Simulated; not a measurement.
Computed results, one entry a study.

```
! title: SnO2 monolayer (1T): phonons and vibrational spectra
! method: DFT LDA, scalar-relativistic, plane waves, PAW
! program: unnamed code
! settings of one run: cutoff 420 eV, 12×12×1 k-mesh, 6×6×1 q-mesh, fixed occupations
! cost: 2 runs, 7.6 min in all on 8 threads of Arm Neoverse V2, shared host (the runs of this entry)
! notes: Values taken over the cell’s volume include its vacuum. The program’s warnings: phonon interpolation lacks quadrupole term and symmetry narrowed by fft grid. In a sheet or slab the interpolated bending branch near Γ is rough, since the rotational sum rule isn’t imposed. Spin-orbit coupling is left out, which can matter for the heavy elements here. The starting cell was built on a prototype and not taken from a measurement. These are harmonic frequencies at zero temperature: anharmonic shifts, linewidths and thermal expansion are left out.
! space group (within 0.01 Å): P-3m1
! area per atom: 2.90 Å²
! gap on the k-mesh: 2.87 eV
! highest optical mode at the zone centre (no LO-TO term): 549 cm⁻¹
! lowest optical zone-centre mode: 414 cm⁻¹
! largest Born charge (third of the trace): 3.25 e
! lowest mode on the q mesh (acoustic modes at Γ apart): 27.9 cm⁻¹
! highest frequency on the path or at a solved wavevector: 600 cm⁻¹
! zero-point energy per atom: 69.5 meV
! heat capacity at 300 K: 18.7 J/(mol atoms K)
! vibrational entropy at 300 K: 18.9 J/(mol atoms K)
! imaginary modes on the 6×6×1 q mesh: none
CELL_PARAMETERS angstrom
3.17053 0.00000 0.00000
-1.58527 2.74576 0.00000
0.00000 0.00000 28.30800
ATOMIC_POSITIONS crystal
Sn 0.00000 0.00000 0.35326
O 0.33333 0.66667 0.38824
O 0.66667 0.33333 0.31827
```

[Logs are printed without paths, hosts, clocks, repeated set-up lines and the standing remarks that a program may print on its own settings, such as how far it seeks lower states.]

[Hosts, paths, dates, database ids (printed as entryN), source tags and the programs' standing remarks are cut or masked in the printed files.]
